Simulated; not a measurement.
# HfS2 (1T monolayer): band gap by G0W0 on PBE

Aim: the quasiparticle gap of HfS2 (1T monolayer), starting from PBE.

Program: an electronic-structure code. Level of theory: PBE, then G0W0 on it, plane waves, PAW. Results are calculated unless marked as measured.

Most raw output is cut from this account.

### Step 1. Set-up

The cell holds 3 atoms: 1 Hf and 2 S. Cell: a = 3.656 Å, b = 3.656 Å, c = 29.000 Å, α = 90.0°, β = 90.0°, γ = 120.0°. Vacuum lies along c.

The structure was relaxed with PBE. The runs that relaxed it are not among those shown. Spin-orbit coupling is left out unless a step names it. The default PAW set here is soft_2. Its files were made with PBE. The Coulomb interaction is cut off across the vacuum.

### Step 2. Bands along the symmetry lines

Levels along a band path, at the cheap level, show where the edges lie and whether the meshes to come will hold them.

This step: DFT, PBE, plane waves, PAW.

The input, input.yaml:

```yaml
crystal:
  lattice:
    - [3.6556486985, 0.0, 0.0]
    - [-1.8278243492, 3.1658846402, 0.0]
    - [0.0, 0.0, 29.0]
  atoms:
    - { symbol: Hf, position: [0.0, 0.0, 0.5] }
    - { symbol: S, position: [0.3333333333, 0.6666666667, 0.549798938] }
    - { symbol: S, position: [0.6666666667, 0.3333333333, 0.450201062] }
  periodic: [true, true, false]
kpoints:
  mp_grid: { grid: [6, 6, 1] }
  band_path:
    path:
      - [0, 0, 0]
      - [0.5, 0, 0]
      - [0.3333333333333, 0.3333333333333, 0]
      - [0, 0, 0]
    npoints: 10
hamiltonian:
  xc: pbe
scf:
  occupations: { method: fermi_dirac, width: 0.02 }
  n_extra_bands: 5
output:
  eigenvalues: true
  write_density: true
  write_potential: true
  elf: true
  volumetric_format: npy
```

The run is started by

```bash
dft run input.yaml --threads 3 --pin off --max-ram 92160MiB --backend cuda --events-out ev --progress --plain --runs-dir out --devices 1 --max-vram 13GiB  # rebuilt from the run's record
```

Elapsed: 7.8 s, on 1 × NVIDIA H100 80GB HBM3 (shared by 6 runs) with 3 threads of AMD EPYC 7R13 (Zen 3), shared host; peak memory 0.98 GiB; 12 s of CPU time.

This step gave:

```yaml
filled_bands: 19
gap: 1.316 eV
valence_top_at: Γ
conduction_bottom_at: M
least_direct_gap: 2.068 eV
cell_height: 29.00 Å
thickness_between_outer_atoms: 2.888 Å
ionisation_potential_top_face: 6.410 eV
electron_affinity_top_face: 5.094 eV
```

The gap is indirect, with the least direct gap 0.75 eV higher.

The electronic bands at the labelled points (eV, zero at the top of the highest nominally filled band):

| point | band 16 | band 17 | band 18 | band 19 | band 20 | band 21 | band 22 | band 23 |
| --- | --- | --- | --- | --- | --- | --- | --- | --- |
| Γ | -2.60 | -0.82 | 0.00 | 0.00 | 2.07 | 2.07 | 2.82 | 5.32 |
| halfway | -2.35 | -2.33 | -0.88 | -0.49 | 1.70 | 3.32 | 3.68 | 5.02 |
| M | -2.37 | -2.22 | -1.23 | -1.05 | 1.32 | 4.07 | 4.11 | 6.21 |
| halfway | -2.35 | -2.18 | -1.84 | -1.32 | 2.13 | 3.82 | 3.91 | 5.61 |
| K | -3.36 | -1.80 | -1.80 | -1.73 | 2.77 | 3.62 | 3.62 | 5.90 |
| halfway | -2.65 | -2.09 | -1.52 | -0.53 | 2.42 | 2.68 | 4.09 | 5.02 |
| Γ | -2.60 | -0.82 | 0.00 | 0.00 | 2.07 | 2.07 | 2.82 | 5.32 |

Electrostatic potential energy in the ca plane at fractional y = 0.000, with atoms of Hf within 0.2 Å of it. With pseudopotentials it is smooth inside the atoms' cores, unlike the true potential.

Ten even steps from '0' (-39 eV) to '9' (0 eV), each cell a mean:
```
99999999999999999999862000047999999999999999
99999999999999999999874100268999999999999999
99999999999999999999887545678999999999999999
99999999999999999999888877888899999999999999
99999999999999999998888888888899999999999999
99999999999999999998888888888899999999999999
99999999999999999999887766788999999999999999
99999999999999999999886312478999999999999999
99999999999999999999873000158999999999999999
99999999999999999999861000047999999999999999
```
Columns run along c (16.0 Å, from fractional 0.20 to 0.75 of the cell; values clipped at the 3rd and 97th percentile), rows up along a (3.7 Å). Atoms in or near the plane, at fractional coordinates: Hf at (0.50, 0.00).

ELF in the ca plane at fractional y = 0.000, with atoms of Hf within 0.2 Å of it. It is the smooth field of the valence electrons, not physical close to the nuclei.

Values, 6 rows by 16 columns, each cell a mean:
```
0.00 0.00 0.00 0.00 0.00 0.00 0.05 0.12 0.63 0.63 0.12 0.05 0.00 0.00 0.00 0.00
0.00 0.00 0.00 0.00 0.00 0.03 0.28 0.54 0.26 0.26 0.54 0.28 0.03 0.00 0.00 0.00
0.00 0.00 0.00 0.00 0.00 0.09 0.55 0.77 0.43 0.43 0.77 0.55 0.09 0.00 0.00 0.00
0.00 0.00 0.00 0.00 0.00 0.07 0.49 0.74 0.35 0.35 0.74 0.49 0.07 0.00 0.00 0.00
0.00 0.00 0.00 0.00 0.00 0.02 0.18 0.38 0.35 0.35 0.38 0.18 0.02 0.00 0.00 0.00
0.00 0.00 0.00 0.00 0.00 0.00 0.03 0.07 0.68 0.68 0.07 0.03 0.00 0.00 0.00 0.00
```
Columns run along c (16.0 Å, from fractional 0.20 to 0.75 of the cell), rows up along a (3.7 Å). Atoms in or near the plane, at fractional coordinates: Hf at (0.50, 0.00).

### Step 3. G0W0 on the 6×6×1 mesh

Now the one-shot GW correction: screening in the RPA, then the self-energy of the levels asked for.

This step: G0W0 on PBE, plane waves, PAW.

input.yaml, the sections that differ from step 2:

```yaml
kpoints:
  mp_grid: { grid: [6, 6, 1] }
scf:
  occupations: { method: fixed }
  convergence: { dr2_threshold: 1.0e-10 }
gw:
  n_empty_bands: 879
  ecut_chi: 110.0
  qp_bands: [v2, c2]
  qp_kpoints: band_edges
  screening: { model: contour_deformation }
# crystal, hamiltonian: as in step 2
# output: removed
```

Run time: 91 s. Hardware: 1 × NVIDIA H100 80GB HBM3 (shared by 6 runs) with 3 threads; peak memory 2.9 GiB; 2.3 min of CPU time.

Numbers from this step:

```yaml
bands_summed: 898
plane_waves_in_the_screening_matrix: 895
q_points_in_the_mesh: 36
g0w0_gap_on_the_mesh: 2.573 eV
k_of_the_valence_top: 0, 0, 0
k_of_the_conduction_bottom: 0, -0.5, 0
starting_gap_on_the_mesh: 1.316 eV
z_at_the_valence_top: 0.7263
z_at_the_conduction_bottom: 0.7373
least_direct_g0w0_gap_on_the_computed_points: 3.428 eV
```

The gap on the mesh goes from 1.32 eV to 2.57 eV, a correction of +1.26 eV. Between the two edge states, bare exchange in place of the xc potential would open the gap by 6.66 eV, and correlation takes back 5.40 eV.

Limits: finite bands, cutoff and mesh; coarse mesh for a sheet; no spin-orbit coupling. v1 is the top filled band, c1 the lowest empty one. The levels before and after the correction (eV, zero at the valence-band top of each column):

|  | conduction bottom | valence top |
| --- | --- | --- |
| Kohn-Sham | 1.32 | 0.00 |
| G0W0 | 2.57 | 0.00 |

|  | level | occupation | energy (eV) |
| --- | --- | --- | --- |
| Kohn-Sham | Γ v2-v1 | 2 | 0.000 |
| Kohn-Sham | Γ c1-c2 | 0 | 2.068 |
| Kohn-Sham | (0 -0.5 0) v2 | 2 | -1.234 |
| Kohn-Sham | (0 -0.5 0) v1 | 2 | -1.050 |
| Kohn-Sham | (0 -0.5 0) c1 | 0 | 1.316 |
| Kohn-Sham | (0 -0.5 0) c2 | 0 | 4.070 |
| G0W0 | Γ v2-v1 | 2 | 0.000 |
| G0W0 | Γ c1-c2 | 0 | 3.428 |
| G0W0 | (0 -0.5 0) v2 | 2 | -1.315 |
| G0W0 | (0 -0.5 0) v1 | 2 | -1.131 |
| G0W0 | (0 -0.5 0) c1 | 0 | 2.573 |
| G0W0 | (0 -0.5 0) c2 | 0 | 5.495 |

The parts of the quasiparticle energy at the two band edges (eV; QP = start + Σx + Σc − Vxc):

| run | edge | start | Σx | Σc | Vxc | Z | QP |
| --- | --- | --- | --- | --- | --- | --- | --- |
| G0W0 | valence top | -6.41 | -18.58 | 1.60 | -16.27 | 0.73 | -7.12 |
| G0W0 | conduction bottom | -5.09 | -10.19 | -3.80 | -14.54 | 0.74 | -4.55 |

### Step 4. Spin-orbit coupling

Spin-orbit coupling can split or shift the edges; a non-collinear run measures by how much.

This step: DFT, PBE with spin-orbit coupling, plane waves, PAW.

input.yaml, the sections that differ from step 3:

```yaml
kpoints:
  mp_grid: { grid: [9, 9, 1] }
  band_path:
    path:
      - [0, 0, 0]
      - [0.5, 0, 0]
      - [0.3333333333333, 0.3333333333333, 0]
      - [0, 0, 0]
    npoints: 10
scf:
  occupations: { method: fixed }
  n_extra_bands: 10
magnetization:
  noncollinear: true
  spin_orbit: true
output:
  eigenvalues: true
# crystal, hamiltonian: as in step 3
# gw: removed
```

It took 9.9 s on 1 × NVIDIA H100 80GB HBM3 (shared by 6 runs) with 3 threads; peak memory 1.3 GiB.

This step gave:

```
filled bands                    : 38
gap                             : 1.258 eV
valence top at                  : Γ
conduction bottom at            : M
least direct gap                : 1.983 eV
cell height                     : 29.00 Å
thickness between outer atoms   : 2.888 Å
ionisation potential (top face) : 6.345 eV
electron affinity (top face)    : 5.087 eV
```

The gap stands −0.06 eV against PBE.

With spin-orbit coupling the PBE gap goes from 1.316 eV to 1.258 eV, a change of −0.058 eV, read at the same corners and edge points and on the mesh. Added to the G0W0 gap, 2.573 eV, it gives 2.516 eV.

### Step 5. Outcome

| Property | Result |
| --- | --- |
| PBE gap | 1.32 eV, indirect |
| G0W0 gap on the mesh | 2.57 eV, from k = Γ to k = (0.000, -0.500, 0.000) |
| with the spin-orbit change | 2.52 eV |
| GW settings | 6×6×1 mesh, 879 empty bands, screening to 110 eV |
| known limits | not at the basis limit; coarse mesh for a sheet |

**Reading.** The correction moves the gap on the mesh from 1.32 eV to 2.57 eV (+1.26 eV): the valence edge shifts by −0.71 eV and the conduction edge by +0.54 eV on the run's own scale; in a sheet such absolute shifts are far from their band limit. Z is 0.73 and 0.74 at the edges, as usual for well-defined quasiparticles. The GW step took 91 s, about 12 times the 7.8 s of the PBE step. The run is at finite bands, cutoff and mesh; with a second rung (898 bands and 110 eV gave 2.57 eV, 1634 bands and 165 eV 2.62 eV), a line in one over the bands estimates the limit at 2.68 eV on this mesh. The mesh in the plane is coarse for a sheet; gap and any exciton binding can still move on denser ones.

[Paths, hosts, dates, memory and timing lines, banners, echoed tables and standing remarks are left out of the program output.]

[Logs are printed without paths, hosts, clocks, repeated set-up lines and the standing remarks that a program may print on its own settings, such as how far it seeks lower states.]

[Runs of the session that timed out or met a known fault of the program may be left out.]

[Cells called generated may have been cut or substituted from an entry of the Crystallography Open Database or the Materials Project.]

[Hosts, paths, dates, database ids (printed as entryN), source tags and the programs' standing remarks are cut or masked in the printed files.]
